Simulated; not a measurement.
## (ZnSe)1(CdS)3 [001] superlattice, started as zinc blende: from the cell to its phonons

Aim: the vibrations of (ZnSe)1(CdS)3 [001] superlattice, started as zinc blende, their spectra, and whether the structure is stable.

Main program and level: unnamed code; DFT PBEsol, scalar-relativistic, plane waves, PAW.

The structure was built from a prototype and need not be the compound's stable phase.

## Step 1: Set-up

The structure is orthorhombic, space group Pmm2 (No. 25). The conventional cell has a = 4.089 Å, b = 4.089 Å, c = 11.565 Å, α = 90.00°, β = 90.00°, γ = 90.00°. Nearest to Cd lie 2 Se at 2.50 Å and 2 S at 2.50 Å. Nearest to Cd lie 4 S at 2.50 Å. Nearest to S lie 4 Cd at 2.50 Å. S has 2 Zn at 2.50 Å and 2 Cd at 2.50 Å nearest. Farther neighbours and most contacts between anions are not listed.

## Step 2: Coarse relaxation

The start is far from rest, so a relaxation with loose tolerances brings it close first.

Input file input.yaml:

```yaml
crystal:
  lattice:
    - [2.89125, 2.89125, 0.0]
    - [-2.89125, 2.89125, 0.0]
    - [0.0, 0.0, 11.565]
  atoms:
    - { symbol: Cd, position: [0.5, 0.5, 0.25] }
    - { symbol: Cd, position: [0.0, 0.0, 0.5] }
    - { symbol: Cd, position: [0.5, 0.5, 0.75] }
    - { symbol: S, position: [0.0, 0.5, 0.375] }
    - { symbol: S, position: [0.5, 0.0, 0.625] }
    - { symbol: S, position: [0.0, 0.5, 0.875] }
    - { symbol: Se, position: [0.5, 0.0, 0.125] }
    - { symbol: Zn, position: [0.0, 0.0, 0.0] }
kpoints:
  mp_grid: { grid: [6, 6, 2] }
hamiltonian:
  xc: pbesol
scf:
  occupations: { method: gaussian, width: 0.1 }
output:
  forces: true
  stress: true
  eigenvalues: true
relax:
  adjacent_minimum: "off"
  f_tol: 0.05
  max_steps: 80
  cell: { stress_tol: 0.5 }
```

Launch:

```console
$ dft run input.yaml --threads 8 --pin off --max-ram 14336MiB --backend cpu --events-out ev --progress --plain --runs-dir out
```

Numbers of over 12 decimals in the logs are rounded to 6 here.

Log:

```text
The last accepted step is kept in <dir> (removed where the run ends without a failure and the disk answers)
Engine: dft, aarch64-unknown-linux-gnu
Pseudopotentials: kind: paw
Pseudopotential: Cd, paw, valence charge 20, recommended cutoff 420 eV (normal), Cd.paw
Pseudopotential: S, paw, valence charge 6, recommended cutoff 420 eV (normal), S.paw
[...]
- [2.888714, 2.888714, 0]
    - [-2.869077, 2.869077, 0]
    - [0, 0, 11.603369]
  atoms:
    - { symbol: Cd, position: [0.5, 0.500000, 0.248415] }
    - { symbol: Cd, position: [0, 0, 0.503729] }
    - { symbol: Cd, position: [0.5, 0.500000, 0.758687] }
    - { symbol: S, position: [0, 0.5, 0.375236] }
    - { symbol: S, position: [0.5, 0, 0.630355] }
    - { symbol: S, position: [0, 0.5, 0.885995] }
    - { symbol: Se, position: [0.5, 0, 0.106811] }
    - { symbol: Zn, position: [0, 0, -0.00922775] }
[key lines of the parts left out:]
SCF converged after 4 iterations
Free energy (F): -35917.109533 eV
Fermi energy:    7.489691 eV
P = ⅓ Tr σ = 0.0172 GPa (0.172 kbar)
```

The job ended after 24 s (8 threads of Arm Neoverse V2, shared host; peak memory 0.95 GiB; 3 min of CPU time).

The steps of the relaxation:

| step | energy less that of the first step (eV) | largest force component (eV/Å) | pressure (GPa) | volume (Å³) |
| --- | --- | --- | --- | --- |
| 1 | 0.0000 | 1.4773 | 0.35 | 193.35 |
| 2 | -0.2402 | 0.1843 | -0.58 | 194.36 |
| 3 | -0.2509 | 0.0690 | -0.03 | 192.47 |
| 4 | -0.2515 | 0.0128 | 0.02 | 192.34 |
| 5* | -0.2513 | 0.0129 | 0.02 | 192.34 |

Relaxation steps marked * repeat the geometry before them on a plane-wave basis chosen anew for their cell, so energy and pressure can jump there.

The run keeps the 4 symmetry operations that it works with, so distortions that break them were not tested.

| conventional cell, symmetrised | before | after | change |
| --- | --- | --- | --- |
| a (Å) | 4.089 | 4.057 | -0.8 % |
| b (Å) | 4.089 | 4.085 | -0.1 % |
| c (Å) | 11.565 | 11.603 | +0.3 % |
| volume (Å³/atom) | 24.17 | 24.04 | -0.5 % |

The atoms that moved most (Å, as changes of fractional coordinates times the final cell):

| atom | dx | dy | dz | length |
| --- | --- | --- | --- | --- |
| Se7 | 0.000 | 0.000 | -0.211 | 0.211 |
| S6 | 0.000 | 0.000 | 0.128 | 0.128 |
| Zn8 | 0.000 | 0.000 | -0.107 | 0.107 |
| Cd3 | 0.000 | 0.000 | 0.101 | 0.101 |
| S5 | 0.000 | 0.000 | 0.062 | 0.062 |
| Cd2 | 0.000 | 0.000 | 0.043 | 0.043 |
| Cd1 | 0.000 | 0.000 | -0.018 | 0.018 |

Numbers from this step:

* pressure: 0.01721 GPa
* gap on the k-mesh: 0.9092 eV
* volume per atom: 24.04 Å³
* direct gap on mesh: 0.9092 eV

In this step the volume went from 24.17 to 24.04 Å³/atom.

## Step 3: Bringing the structure to rest

The cell and atoms are relaxed, since residual forces and stress would shift the frequencies.

Input file input.yaml:

```yaml
crystal:
  lattice:
    - [2.8887138608, 2.8887138608, 0.0]
    - [-2.8690774992, 2.8690774992, 0.0]
    - [0.0, 0.0, 11.6033694764]
  atoms:
    - { symbol: Cd, position: [0.5, 0.5, 0.2484145637] }
    - { symbol: Cd, position: [0.0, 0.0, 0.5037288925] }
    - { symbol: Cd, position: [0.5, 0.5, 0.7586873485] }
    - { symbol: S, position: [0.0, 0.5, 0.3752362694] }
    - { symbol: S, position: [0.5, 0.0, 0.6303546477] }
    - { symbol: S, position: [0.0, 0.5, 0.8859949379] }
    - { symbol: Se, position: [0.5, 0.0, 0.106811095] }
    - { symbol: Zn, position: [0.0, 0.0, -0.0092277548] }
kpoints:
  mp_grid: { grid: [6, 6, 2] }
hamiltonian:
  xc: pbesol
scf:
  occupations: { method: gaussian, width: 0.02 }
output:
  forces: true
  stress: true
  eigenvalues: true
relax:
  adjacent_minimum: "off"
  f_tol: 0.005
  max_steps: 80
  cell: { stress_tol: 0.05 }
```

Log:

```text
[...]
Crystal: 8 atoms, lattice volume = 192.336 Å³
Basis set: ecut = 420 eV, 3775 PW (Γ), exchange–correlation on 60×60×160 points (8 copies of the dense FFT grid, shifted against one another)
Bands: 64, of which v1, the nominal top of the filled ones, is band 53 counted from 1 (52 counted from 0)
Symmetry: 4 space group operations
[...]
k-points: 32 of 72
[...]
- [-2.867921, 2.867921, 0]
    - [0, 0, 11.615127]
  atoms:
    - { symbol: Cd, position: [0.5, 0.5, 0.248407] }
    - { symbol: Cd, position: [0, 0, 0.503674] }
    - { symbol: Cd, position: [0.5, 0.5, 0.758606] }
    - { symbol: S, position: [0, 0.500000, 0.375259] }
    - { symbol: S, position: [0.500000, 0, 0.630328] }
    - { symbol: S, position: [0, 0.500000, 0.885973] }
    - { symbol: Se, position: [0.500000, 0, 0.106955] }
    - { symbol: Zn, position: [0, 0, -0.0092006] }
[key lines of the parts left out:]
SCF converged after 4 iterations
Free energy (F): -35917.109595 eV
Fermi energy:    7.487079 eV
P = ⅓ Tr σ = 0.0045 GPa (0.045 kbar)
```

Wall time 14 s (8 threads); peak memory 0.96 GiB.

Step by step:

| step | energy less that of the first step (eV) | largest force component (eV/Å) | pressure (GPa) | volume (Å³) |
| --- | --- | --- | --- | --- |
| 1 | 0.0000 | 0.0129 | 0.02 | 192.34 |
| 2 | -0.0001 | 0.0026 | 0.00 | 192.38 |
| 3* | -0.0001 | 0.0026 | 0.00 | 192.38 |

Relaxation steps marked * repeat the geometry before them on a plane-wave basis chosen anew for their cell, so energy and pressure can jump there.

The run keeps the 4 symmetry operations that it works with, so distortions that break them were not tested.

| conventional cell, symmetrised | before | after | change |
| --- | --- | --- | --- |
| a (Å) | 4.057 | 4.056 | -0.0 % |
| b (Å) | 4.085 | 4.084 | -0.0 % |
| c (Å) | 11.603 | 11.615 | +0.1 % |
| volume (Å³/atom) | 24.04 | 24.05 | +0.0 % |

The relaxed structure:

```cif
data_structure
_symmetry_space_group_name_H-M 'P 1'
_symmetry_Int_Tables_number 1
_cell_length_a 4.0836
_cell_length_b 4.0559
_cell_length_c 11.6151
_cell_angle_alpha 90.000
_cell_angle_beta 90.000
_cell_angle_gamma 90.000
_cell_volume 192.38
loop_
_atom_site_label
_atom_site_type_symbol
_atom_site_fract_x
_atom_site_fract_y
_atom_site_fract_z
_atom_site_occupancy
Cd1 Cd 0.50000 0.50000 0.24841 1
Cd2 Cd 0.00000 0.00000 0.50367 1
Cd3 Cd 0.50000 0.50000 0.75861 1
S4 S 0.00000 0.50000 0.37526 1
S5 S 0.50000 0.00000 0.63033 1
S6 S 0.00000 0.50000 0.88597 1
Se7 Se 0.50000 0.00000 0.10695 1
Zn8 Zn 0.00000 0.00000 0.99080 1
```

Numbers from this step:

* pressure: 0.004481 GPa
* gap on the k-mesh: 0.9076 eV
* volume per atom: 24.05 Å³
* direct gap on mesh: 0.9076 eV

In this step the volume went from 24.04 to 24.05 Å³/atom.

## Step 4: Tight relaxation

Phonons need a cell at rest on their own settings, so the relaxation is repeated with tight tolerances on forces and stress on the k mesh and occupations of the first response run.

Input file input.yaml:

```yaml
crystal:
  lattice:
    - [2.8875534491, 2.8875534491, 0.0]
    - [-2.8679206314, 2.8679206314, 0.0]
    - [0.0, 0.0, 11.615127266]
  atoms:
    - { symbol: Cd, position: [0.5, 0.5, 0.2484066359] }
    - { symbol: Cd, position: [0.0, 0.0, 0.5036736616] }
    - { symbol: Cd, position: [0.5, 0.5, 0.7586063962] }
    - { symbol: S, position: [0.0, 0.5, 0.3752586272] }
    - { symbol: S, position: [0.5, 0.0, 0.6303278719] }
    - { symbol: S, position: [0.0, 0.5, 0.8859726305] }
    - { symbol: Se, position: [0.5, 0.0, 0.1069547775] }
    - { symbol: Zn, position: [0.0, 0.0, -0.0092006007] }
kpoints:
  mp_grid: { grid: [8, 8, 2] }
hamiltonian:
  xc: pbesol
scf:
  occupations: { method: fixed }
output:
  forces: true
  stress: true
  eigenvalues: true
relax:
  adjacent_minimum: "off"
  f_tol: 0.001
  max_steps: 60
  cell: { stress_tol: 0.01 }
```

Log:

```text
[...]
Crystal: 8 atoms, lattice volume = 192.376 Å³
Basis set: ecut = 420 eV, 3775 PW (Γ), exchange–correlation on 60×60×160 points (8 copies of the dense FFT grid, shifted against one another)
Bands: 64, of which v1, the nominal top of the filled ones, is band 53 counted from 1 (52 counted from 0)
Symmetry: 4 space group operations
[...]
k-points: 50 of 128
[...]
- [2.885280, 2.885280, 0]
    - [-2.865899, 2.865899, 0]
    - [0, 0, 11.632415]
  atoms:
    - { symbol: Cd, position: [0.5, 0.5, 0.248404] }
    - { symbol: Cd, position: [0, 0, 0.503651] }
    - { symbol: Cd, position: [0.5, 0.5, 0.758562] }
    - { symbol: S, position: [0, 0.500000, 0.375289] }
    - { symbol: S, position: [0.5, 0, 0.630345] }
    - { symbol: S, position: [0, 0.500000, 0.885977] }
    - { symbol: Se, position: [0.5, 0, 0.106999] }
    - { symbol: Zn, position: [0, 0, -0.00922611] }
[key lines of the parts left out:]
SCF converged after 6 iterations
Free energy (F): -35917.114610 eV
Fermi energy:    7.034332 eV
P = ⅓ Tr σ = 0.0001 GPa (0.001 kbar)
```

Wall time 46 s (8 threads); peak memory 1.1 GiB.

The steps of the relaxation:

| step | energy less that of the first step (eV) | largest force component (eV/Å) | pressure (GPa) | volume (Å³) |
| --- | --- | --- | --- | --- |
| 1 | 0.0000 | 0.0034 | 0.00 | 192.38 |
| 2 | 0.0000 | 0.0018 | 0.00 | 192.38 |
| 3 | 0.0000 | 0.0012 | 0.00 | 192.38 |
| 4 | -0.0001 | 0.0028 | 0.00 | 192.37 |
| 5 | 0.0000 | 0.0002 | 0.00 | 192.38 |
| 6* | 0.0000 | 0.0002 | 0.00 | 192.38 |

Relaxation steps marked * repeat the geometry before them on a plane-wave basis chosen anew for their cell, so energy and pressure can jump there. Relaxation step 4 was tried and not accepted.

Forces are held to the 4 operations that the run works with; a distortion that breaks them can't arise in this run.

| conventional cell, symmetrised | before | after | change |
| --- | --- | --- | --- |
| a (Å) | 4.056 | 4.053 | -0.1 % |
| b (Å) | 4.084 | 4.080 | -0.1 % |
| c (Å) | 11.615 | 11.632 | +0.1 % |
| volume (Å³/atom) | 24.05 | 24.05 | -0.0 % |

Numbers from this step:

* pressure: 7.79e-5 GPa
* gap on the k-mesh: 0.9059 eV
* direct gap on mesh: 0.9059 eV

The largest force component left is 0.16 meV/Å and the pressure is 0.000 GPa, within the tolerances set. The cell now holds 24.05 Å³/atom.

[end of part 1 of 3]

[Logs are printed without paths, hosts, clocks, repeated set-up lines and the standing remarks that a program may print on its own settings, such as how far it seeks lower states.]

[Hosts, paths, dates, database ids (printed as entryN), source tags and the programs' standing remarks are cut or masked in the printed files.]
